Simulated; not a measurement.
# Dielectric response of AgBr (001) films, part 4 of 5

Aim: the electronic and static ε of rocksalt AgBr (001) from films of several thicknesses in a field.

Plane-wave DFT, PBE, built-in PAW (set soft_1); PAW set soft_1 (the session's first sound run).

So far. Step 16 (Relaxing in the field, 10 atoms, units 5, field -0.05 …): The dipole is -0.0655 e·Å, and the gap on the mesh 0.740 eV. Step 17 (Response with the atoms relaxed, 10 atoms, units 5): The induced dipole is that of a conductor 14.24 Å thick.

### Step 18. Relaxation, 16 atoms, units 8

This step: plane-wave DFT, PBE, built-in PAW (set soft_1); PAW set soft_1.

System of this step: AgBr (001), 8 units. The cell holds 16 atoms: 8 Ag and 8 Br. Its edges and angles: a = 4.080 Å, b = 4.080 Å, c = 38.195 Å, α = 90.0°, β = 90.0°, γ = 90.0°. It derives from AgBr (rocksalt AgBr). Vacuum lies along c.

The next thickness, treated alike, so that differences show the interior and the faces cancel.

input.yaml

```yaml
crystal:
  lattice:
    - [4.08000613, 0.0, 0.0]
    - [0.0, 4.08000613, 0.0]
    - [0.0, 0.0, 38.195]
  atoms:
    - { symbol: Ag, position: [0.5, 0.5, 0.2356329362] }
    - { symbol: Br, position: [0.0, 0.0, 0.2356329362] }
    - { symbol: Ag, position: [0.0, 0.0, 0.311166383] }
    - { symbol: Br, position: [0.5, 0.5, 0.311166383] }
    - { symbol: Ag, position: [0.5, 0.5, 0.3866998298] }
    - { symbol: Br, position: [0.0, 0.0, 0.3866998298] }
    - { symbol: Ag, position: [0.0, 0.0, 0.4622332766] }
    - { symbol: Br, position: [0.5, 0.5, 0.4622332766] }
    - { symbol: Ag, position: [0.5, 0.5, 0.5377667234] }
    - { symbol: Br, position: [0.0, 0.0, 0.5377667234] }
    - { symbol: Ag, position: [0.0, 0.0, 0.6133001702] }
    - { symbol: Br, position: [0.5, 0.5, 0.6133001702] }
    - { symbol: Ag, position: [0.5, 0.5, 0.688833617] }
    - { symbol: Br, position: [0.0, 0.0, 0.688833617] }
    - { symbol: Ag, position: [0.0, 0.0, 0.7643670638] }
    - { symbol: Br, position: [0.5, 0.5, 0.7643670638] }
kpoints:
  mp_grid: { grid: [6, 6, 1] }
hamiltonian:
  xc: pbe
  pseudopotentials: { kind: paw, paw: { folder: soft_1 } }
scf:
  occupations: { method: fixed }
  convergence: { dr2_threshold: 1.0e-09 }
efield:
  axis: 3
  dipole_correction: true
  ramp_position: 0.97
  ramp_width: 0.06
relax:
  f_tol: 0.003
  max_steps: 100
output:
  write_potential: true
  write_density: true
  volumetric_format: npy
```

Started as:

```
$ dft run input.yaml --threads 4 --pin off --max-ram 8192MiB --backend cpu --events-out ev --progress --plain --runs-dir out
```

Numbers of over 12 decimals in the logs are rounded to 6 here.

The program printed:

```text
[...]
Crystal: 16 atoms, lattice volume = 635.811 Å³
Basis set: ecut = 420 eV, 12471 PW (Γ), exchange–correlation on 60×60×512 points (8 copies of the dense FFT grid, shifted against one another)
Bands: 125, of which v1, the nominal top of the filled ones, is band 104 counted from 1 (103 counted from 0)
Symmetry: 8 space group operations
k-points: 10 of 36
[...]
- { symbol: Ag, position: [0.5, 0.5, 0.539417] }
    - { symbol: Br, position: [0, 0.0, 0.538559] }
    - { symbol: Ag, position: [0, 0.0, 0.615536] }
    - { symbol: Br, position: [0.5, 0.5, 0.616933] }
    - { symbol: Ag, position: [0.5, 0.5, 0.696550] }
    - { symbol: Br, position: [0, 0.0, 0.693227] }
    - { symbol: Ag, position: [0, 0.0, 0.768166] }
    - { symbol: Br, position: [0.5, 0.5, 0.773990] }
[key lines of the parts left out:]
SCF converged after 6 iterations
Free energy (F): -82995.309152 eV
Fermi energy:    2.664139 eV
Dipole field:    D = -0.000000 V/Å  (p = -0.000002 e·Å, saw-weighted, corrected)
Work function:   Φ+ = 5.3881 eV   Φ− = 5.3881 eV
```

Elapsed: 1.7 min, on 4 threads of Arm Neoverse V2, shared host; peak memory 1.9 GiB; 6.9 min of CPU time.

Step by step:

| step | energy less that of the first step (eV) | largest force component (eV/Å) |
| --- | --- | --- |
| 1 | 0.0000 | 0.2590 |
| 2 | -0.0630 | 0.0695 |
| 3 | -0.0783 | 0.0154 |
| 4 | -0.0807 | 0.0111 |
| 5 | -0.0809 | 0.0045 |
| 6 | -0.0809 | 0.0010 |

Forces are held to the 8 operations that the run works with; a distortion that breaks them can't arise in this run.

The atoms that moved most (Å):

| atom | dx | dy | dz | length |
| --- | --- | --- | --- | --- |
| Br16 | 0.000 | 0.000 | 0.368 | 0.368 |
| Br2 | 0.000 | 0.000 | -0.368 | 0.368 |
| Ag3 | 0.000 | 0.000 | -0.295 | 0.295 |
| Ag13 | 0.000 | 0.000 | 0.295 | 0.295 |
| Br4 | 0.000 | 0.000 | -0.168 | 0.168 |
| Br14 | 0.000 | 0.000 | 0.168 | 0.168 |
| Ag1 | 0.000 | 0.000 | -0.145 | 0.145 |
| Ag15 | 0.000 | 0.000 | 0.145 | 0.145 |

Running mean over 2.885 Å of the planar mean; the ramp of the sawtooth is left out. The electron's electrostatic potential energy less the highest filled level by z:

| z (Å) | electron's electrostatic potential energy less the highest filled level (eV) |
| --- | --- |
| 4 | 5.39 |
| 5 | 5.38 |
| 6 | 5.25 |
| 7 | 2.91 |
| 8 | -1.60 |
| 9 | -2.45 |
| 10 | -2.22 |
| 11 | -2.51 |
| 12 | -2.41 |
| 13 | -1.92 |
| 14 | -2.23 |
| 15 | -2.38 |
| 16 | -2.06 |
| 17 | -2.35 |
| 18 | -2.37 |
| 19 | -1.99 |
| 20 | -2.31 |
| 21 | -2.40 |
| 22 | -2.06 |
| 23 | -2.35 |
| 24 | -2.32 |
| 25 | -1.91 |
| 26 | -2.33 |
| 27 | -2.51 |
| 28 | -2.20 |
| 29 | -2.46 |
| 30 | -2.00 |
| 31 | 1.89 |
| 32 | 5.13 |
| 33 | 5.38 |
| 34 | 5.39 |

The relaxation took 6 steps and lowered the energy by 0.081 eV; the largest force on the free atoms ends at 1.0e-3 eV/Å.

The gap is 0.70 eV, with the valence edge 5.39 eV and the conduction edge 4.68 eV under the upper vacuum level.

### Step 19. Comparing the runs

Times are for 4 threads of Arm Neoverse V2, shared host. The runs compared:

| no. | units | gap by band count (eV) | ionisation energy, upper face (eV) | electron affinity, upper face (eV) | time | memory (GiB) |
| --- | --- | --- | --- | --- | --- | --- |
| 1 | 3 | 0.8491 | 5.405 | 4.556 | 13 s | 0.73 |
| 2 | 5 | 0.7394 | 5.368 | 4.629 | 34 s | 1.1 |
| 3 | 8 | 0.7032 | 5.388 | 4.685 | 1.7 min | 1.9 |

The valence density, planar mean (3) oscillates, so the rows of the table below give means over windows of 1 Å about each position, cut where the curve ends. Its maxima inside the range that stand out by 2 % of the span (Å: e/Å³): 9.1: 1.39, 11.9: 1.40, 14.7: 1.39. Its minima: 10.4: 0.0687, 13.4: 0.0687.

The runs together. The valence density, planar mean by z; means over each step:

| z (Å) | 3 (e/Å³) | 5 (e/Å³) | 8 (e/Å³) |
| --- | --- | --- | --- |
| 5 | 3.1e-5 | 4.0e-5 | 5.6e-5 |
| 6 | 6.2e-4 | 8.0e-4 | 0.00114 |
| 7 | 0.0129 | 0.0169 | 0.0242 |
| 8 | 0.242 | 0.288 | 0.379 |
| 9 | 1.10 | 1.08 | 1.04 |
| 10 | 0.212 | 0.186 | 0.142 |
| 11 | 0.315 | 0.452 | 0.605 |
| 12 | 1.08 | 0.981 | 0.852 |
| 13 | 0.169 | 0.131 | 0.106 |
| 14 | 0.407 | 0.426 | 0.527 |
| 15 | 1.01 | 1.00 | 0.927 |
| 16 | 0.128 | 0.133 | 0.113 |
| 17 | 0.00623 | 0.401 | 0.619 |
| 18 | 3.1e-4 | 1.03 | 0.842 |
| 19 | 1.6e-5 | 0.140 | 0.104 |
| 20 | 0 | 0.608 | 0.614 |
| 21 | 0 | 0.842 | 0.848 |
| 22 | 0 | 0.0834 | 0.105 |
| 23 | 0 | 0.00409 | 0.712 |

### Step 20. The relaxed film, single point, 16 atoms, units 8

The next thickness, treated alike, so that differences show the interior and the faces cancel.

input.yaml

```yaml
crystal:
  lattice:
    - [4.08000613, 0.0, 0.0]
    - [0.0, 4.08000613, 0.0]
    - [0.0, 0.0, 38.195]
  atoms:
    - { symbol: Ag, position: [0.5, 0.5, 0.2318340067] }
    - { symbol: Br, position: [0.0, 0.0, 0.2260100222] }
    - { symbol: Ag, position: [0.0, 0.0, 0.3034496399] }
    - { symbol: Br, position: [0.5, 0.5, 0.3067729132] }
    - { symbol: Ag, position: [0.5, 0.5, 0.3844640294] }
    - { symbol: Br, position: [0.0, 0.0, 0.3830670007] }
    - { symbol: Ag, position: [0.0, 0.0, 0.4605832304] }
    - { symbol: Br, position: [0.5, 0.5, 0.4614411214] }
    - { symbol: Ag, position: [0.5, 0.5, 0.5394167689] }
    - { symbol: Br, position: [0.0, 0.0, 0.5385588792] }
    - { symbol: Ag, position: [0.0, 0.0, 0.6155359716] }
    - { symbol: Br, position: [0.5, 0.5, 0.6169329991] }
    - { symbol: Ag, position: [0.5, 0.5, 0.6965503601] }
    - { symbol: Br, position: [0.0, 0.0, 0.6932270867] }
    - { symbol: Ag, position: [0.0, 0.0, 0.7681659915] }
    - { symbol: Br, position: [0.5, 0.5, 0.773989979] }
kpoints:
  mp_grid: { grid: [6, 6, 1] }
hamiltonian:
  xc: pbe
  pseudopotentials: { kind: paw, paw: { folder: soft_1 } }
scf:
  occupations: { method: fixed }
  convergence: { dr2_threshold: 1.0e-09 }
efield:
  axis: 3
  dipole_correction: true
  ramp_position: 0.97
  ramp_width: 0.06
output:
  eigenvalues: true
  dos: { projected: true, e_range: [-7, 7] }
  write_potential: true
  write_density: true
  volumetric_format: npy
checkpoint:
  write: end8.run
  compress: false
  write_wavefunctions: false
```

The program printed:

```text
[...]
Crystal: 16 atoms, lattice volume = 635.811 Å³
Basis set: ecut = 420 eV, 12471 PW (Γ)
Bands: 125, of which v1, the nominal top of the filled ones, is band 104 counted from 1 (103 counted from 0)
Symmetry: 8 space group operations
k-points: 10 of 36
[...]
k-point 0: bands = [... 100 lower, 0.9646, 1.0247, 1.2190, 1.2205, 3.3674, 3.6741, 4.1805, 4.3877, ... 17 higher]
  k-point 1: bands = [... 100 lower, 1.4950, 1.5777, 1.7813, 1.7853, 4.2981, 4.4586, 4.8035, 5.0541, ... 17 higher]
  k-point 2: bands = [... 100 lower, 2.2480, 2.2578, 2.3052, 2.3241, 5.8763, 5.8816, 5.9800, 6.1725, ... 17 higher]
  k-point 9: bands = [... 100 lower, 1.0195, 1.0195, 1.1165, 1.1165, 4.2982, 4.2982, 4.6061, 4.6061, ... 17 higher]
[key lines of the parts left out:]
SCF converged after 11 iterations
Free energy (F): -82995.309188 eV
Fermi energy:    2.664116 eV
Dipole field:    D = -0.000000 V/Å  (p = -0.000001 e·Å, saw-weighted, corrected)
Work function:   Φ+ = 5.3881 eV   Φ− = 5.3881 eV
```

Run time: 34 s. Hardware: 4 threads; peak memory 2 GiB.

Running mean over 2.885 Å of the planar mean; the ramp of the sawtooth is left out. Electron's electrostatic potential energy less the highest filled level against z:

(Unchanged from step 18.)

The gap is 0.70 eV, with the valence edge 5.39 eV and the conduction edge 4.68 eV under the upper vacuum level.

### Step 21. Atoms held, 16 atoms, units 8, field 0.1 V/Å

Changes to input.yaml since step 20:

```diff
@@ -29,3 +29,3 @@
   occupations: { method: fixed }
-  convergence: { dr2_threshold: 1.0e-09 }
+  convergence: { dr2_threshold: 1.0e-10 }
 efield:
@@ -35,5 +35,4 @@
   ramp_width: 0.06
+  amplitude: 0.1
 output:
-  eigenvalues: true
-  dos: { projected: true, e_range: [-7, 7] }
   write_potential: true
@@ -41,5 +40 @@
   volumetric_format: npy
-checkpoint:
-  write: end8.run
-  compress: false
-  write_wavefunctions: false
```

The program printed:

```text
[...]
Crystal: 16 atoms, lattice volume = 635.811 Å³
Basis set: ecut = 420 eV, 12471 PW (Γ)
Bands: 125, of which v1, the nominal top of the filled ones, is band 104 counted from 1 (103 counted from 0)
Symmetry: 8 space group operations
k-points: 10 of 36
[...]
k-point 0: bands = [... 100 lower, 1.0479, 1.0486, 1.0765, 1.3691, 3.3252, 3.6925, 4.1783, 4.3798, ... 17 higher]
  k-point 1: bands = [... 100 lower, 1.5672, 1.5774, 1.7399, 1.8773, 4.2290, 4.4929, 4.8097, 5.0387, ... 17 higher]
  k-point 2: bands = [... 100 lower, 2.2784, 2.2853, 2.3616, 2.4053, 5.7236, 5.9486, 6.0231, 6.1693, ... 17 higher]
  k-point 9: bands = [... 100 lower, 0.9727, 1.0153, 1.1380, 1.2222, 4.1800, 4.3615, 4.6085, 4.6276, ... 17 higher]
[key lines of the parts left out:]
SCF converged after 13 iterations
Free energy (F): -82995.318216 eV
Fermi energy:    2.763275 eV
Dipole field:    D = 0.051392 V/Å  (p = 0.180576 e·Å, saw-weighted, corrected)
```

Wall time 34 s (4 threads); peak memory 2 GiB.

The dipole is 0.181 e·Å, and the gap on the mesh 0.562 eV.

### Step 22. Single point, 16 atoms, units 8, field -0.1 V/Å

Changes to input.yaml since step 21:

```diff
@@ -35,3 +35,3 @@
   ramp_width: 0.06
-  amplitude: 0.1
+  amplitude: -0.1
 output:
```

The program printed:

```text
[...]
Crystal: 16 atoms, lattice volume = 635.811 Å³
Basis set: ecut = 420 eV, 12471 PW (Γ)
Bands: 125, of which v1, the nominal top of the filled ones, is band 104 counted from 1 (103 counted from 0)
Symmetry: 8 space group operations
k-points: 10 of 36
[...]
k-point 0: bands = [... 100 lower, 1.0479, 1.0486, 1.0765, 1.3691, 3.3252, 3.6925, 4.1783, 4.3798, ... 17 higher]
  k-point 1: bands = [... 100 lower, 1.5672, 1.5774, 1.7399, 1.8773, 4.2290, 4.4929, 4.8097, 5.0387, ... 17 higher]
  k-point 2: bands = [... 100 lower, 2.2784, 2.2853, 2.3616, 2.4053, 5.7236, 5.9486, 6.0231, 6.1693, ... 17 higher]
  k-point 9: bands = [... 100 lower, 0.9727, 1.0153, 1.1380, 1.2222, 4.1800, 4.3615, 4.6085, 4.6276, ... 17 higher]
[key lines of the parts left out:]
SCF converged after 13 iterations
Free energy (F): -82995.318216 eV
Fermi energy:    2.763274 eV
Dipole field:    D = -0.051392 V/Å  (p = -0.180575 e·Å, saw-weighted, corrected)
```

Run time: 33 s. Hardware: 4 threads; peak memory 2 GiB; 2.2 min of CPU time.

The dipole is -0.181 e·Å, and the gap on the mesh 0.562 eV.

### Step 23. Response with the atoms held, 16 atoms, units 8

This step: plane-wave DFT, PBE, built-in PAW (set soft_1); response to a field along the normal, atoms held; PAW set soft_1.

Local field over the applied field, running mean. From the potentials at -0.1 and 0.1 V/Å; running mean over 2.885 Å, taken twice. Table of local field over applied field by z:

z (Å), local field over applied field and a bar from the least value:
```
        4      0.991 ##############################
        5      0.967 #############################
        6      0.857 #########################
        7      0.648 #################
        8      0.406 #########
        9      0.241 ###
       10      0.178 
       11      0.171 
       12      0.174 
       13      0.176 
       14      0.175 
       15      0.173 
       16      0.173 
       17      0.173 
       18      0.173 
       19      0.174 
       20      0.173 
       21      0.173 
       22      0.173 
       23      0.173 
       24      0.175 
       25      0.176 
       26      0.175 
       27      0.171 
       28      0.175 
       29      0.222 ##
       30      0.366 #######
       31      0.599 ################
       32      0.823 ########################
       33      0.953 #############################
```

The induced dipole is that of a conductor 19.63 Å thick.

### Step 24. Relaxing in the field, 16 atoms, units 8, field 0.05 V/Å

This step: plane-wave DFT, PBE, built-in PAW (set soft_1); PAW set soft_1.

The same pair of relaxations in the field for this thickness.

Changes to input.yaml since step 22:

```diff
@@ -35,3 +35,6 @@
   ramp_width: 0.06
-  amplitude: -0.1
+  amplitude: 0.05
+relax:
+  f_tol: 0.0006
+  max_steps: 70
 output:
```

The program printed:

```text
[...]
Crystal: 16 atoms, lattice volume = 635.811 Å³
Basis set: ecut = 420 eV, 12471 PW (Γ), exchange–correlation on 60×60×512 points (8 copies of the dense FFT grid, shifted against one another)
Bands: 125, of which v1, the nominal top of the filled ones, is band 104 counted from 1 (103 counted from 0)
Symmetry: 8 space group operations
k-points: 10 of 36
[...]
- { symbol: Br, position: [0.5, 0.5, 0.461347] }
    - { symbol: Ag, position: [0.5, 0.5, 0.539529] }
    - { symbol: Br, position: [0, 0.0, 0.538471] }
    - { symbol: Ag, position: [0, 0.0, 0.615604] }
    - { symbol: Br, position: [0.5, 0.5, 0.616837] }
    - { symbol: Ag, position: [0.5, 0.5, 0.696709] }
    - { symbol: Br, position: [0, 0.0, 0.693160] }
    - { symbol: Ag, position: [0, 0.0, 0.768229] }
    - { symbol: Br, position: [0.5, 0.5, 0.773918] }
[key lines of the parts left out:]
SCF converged after 6 iterations
Free energy (F): -82995.311767 eV
Fermi energy:    2.670660 eV
Dipole field:    D = 0.029745 V/Å  (p = 0.104515 e·Å, saw-weighted, corrected)
```

It took 81 s on 4 threads; peak memory 1.9 GiB; 5.3 min of CPU time.

The relaxation took 5 steps and lowered the energy by 3.6e-4 eV; the largest force on the free atoms ends at 2.3e-4 eV/Å.

The dipole is 0.105 e·Å, and the gap on the mesh 0.696 eV.

### Step 25. Relaxing in the field, 16 atoms, units 8, field -0.05 V/Å

The opposite sign, again from the field-free geometry; the difference of the two cancels what relaxes without a field.

Changes to input.yaml since step 24:

```diff
@@ -35,3 +35,3 @@
   ramp_width: 0.06
-  amplitude: 0.05
+  amplitude: -0.05
 relax:
```

The program printed:

```text
[...]
Crystal: 16 atoms, lattice volume = 635.811 Å³
Basis set: ecut = 420 eV, 12471 PW (Γ), exchange–correlation on 60×60×512 points (8 copies of the dense FFT grid, shifted against one another)
Bands: 125, of which v1, the nominal top of the filled ones, is band 104 counted from 1 (103 counted from 0)
Symmetry: 8 space group operations
k-points: 10 of 36
[...]
- { symbol: Br, position: [0.5, 0.5, 0.461529] }
    - { symbol: Ag, position: [0.5, 0.5, 0.539346] }
    - { symbol: Br, position: [0, 0.0, 0.538653] }
    - { symbol: Ag, position: [0, 0.0, 0.615444] }
    - { symbol: Br, position: [0.5, 0.5, 0.617035] }
    - { symbol: Ag, position: [0.5, 0.5, 0.696455] }
    - { symbol: Br, position: [0, 0.0, 0.693301] }
    - { symbol: Ag, position: [0, 0.0, 0.768098] }
    - { symbol: Br, position: [0.5, 0.5, 0.774123] }
[key lines of the parts left out:]
SCF converged after 6 iterations
Free energy (F): -82995.311767 eV
Fermi energy:    2.670660 eV
Dipole field:    D = -0.029745 V/Å  (p = -0.104515 e·Å, saw-weighted, corrected)
```

The job ended after 82 s (4 threads; peak memory 1.9 GiB).

The relaxation took 5 steps and lowered the energy by 3.6e-4 eV; the largest force on the free atoms ends at 2.3e-4 eV/Å.

The dipole is -0.105 e·Å, and the gap on the mesh 0.696 eV.

### Step 26. Response with the atoms relaxed, 16 atoms, units 8

This step: plane-wave DFT, PBE, built-in PAW (set soft_1); response to a field along the normal, atoms relaxed; PAW set soft_1.

Local field over the applied field, running mean. From the potentials at -0.05 and 0.05 V/Å; running mean over 2.885 Å, taken twice. Local field over applied field against z:

| z (Å) | local field over applied field |
| --- | --- |
| 4 | 0.991 |
| 5 | 0.942 |
| 6 | 0.799 |
| 7 | 0.618 |
| 8 | 0.415 |
| 9 | 0.205 |
| 10 | 0.0279 |
| 11 | -0.0764 |
| 12 | -0.0396 |
| 13 | 0.0489 |
| 14 | 0.102 |
| 15 | 0.0776 |
| 16 | 0.0333 |
| 17 | 0.0156 |
| 18 | 0.0382 |
| 19 | 0.0452 |
| 20 | 0.0442 |
| 21 | 0.0180 |
| 22 | 0.0320 |
| 23 | 0.0566 |
| 24 | 0.109 |
| 25 | 0.0530 |
| 26 | -0.00604 |
| 27 | -0.0899 |
| 28 | 0.0175 |
| 29 | 0.143 |
| 30 | 0.393 |
| 31 | 0.566 |
| 32 | 0.779 |
| 33 | 0.915 |

The induced dipole is that of a conductor 22.72 Å thick.

### Step 27. Electronic ε from the series

This step: plane-wave DFT, PBE, built-in PAW (set soft_1); permittivity from the thickness series, atoms held; PAW set soft_1.

Each added layer adds t(1 − 1/ε) to the dipole term, so the slope against thickness gives ε without a choice of where the film ends.

This step gave:

```
slope                : 0.8242
intercept of the fit : 2.375 Å
ε of the interior    : 5.687
```

Equivalent conductor thickness against distance between the outer atoms:

| distance between the outer atoms (Å) | equivalent conductor thickness (Å) |
| --- | --- |
| 6.06 | 7.38 |
| 12.03 | 12.3 |
| 20.93 | 19.6 |

By hand, from the thinnest and the thickest film: slope = (19.629 − 7.377) / (20.930 − 6.062) = 0.824, so ε = 1/(1 − 0.824) = 5.68.

### Step 28. Static ε from the series

This step: plane-wave DFT, PBE, built-in PAW (set soft_1); permittivity from the thickness series, atoms relaxed; PAW set soft_1.

The same fit for the relaxed films. The nearer its slope lies to 1, the more ε hangs on small errors.

This step gave:

```yaml
slope: 0.9480
intercept_of_the_fit: 2.866 Å
eps_of_the_interior: 19.24
```

Table of equivalent conductor thickness by distance between the outer atoms:

| distance between the outer atoms (Å) | equivalent conductor thickness (Å) |
| --- | --- |
| 6.06 | 8.63 |
| 12.03 | 14.2 |
| 20.93 | 22.7 |

By hand, from the thinnest and the thickest film: slope = (22.722 − 8.631) / (20.932 − 6.063) = 0.948, so ε = 1/(1 − 0.948) = 19.1. One nm of such a film has the capacitance of 3.9/19.1 = 0.20 nm of SiO₂ (its equivalent oxide thickness).

[end of part 4 of 5]

[Logs are printed without paths, hosts, clocks, repeated set-up lines and the standing remarks that a program may print on its own settings, such as how far it seeks lower states.]

[Hosts, paths, dates, database ids (printed as entryN), source tags and the programs' standing remarks are cut or masked in the printed files.]

[Maps of the electrostatic potential energy from the program leave out the sawtooth potential of an applied field or a dipole correction, so their vacuum need not be flat; planar profiles and work functions include it.]
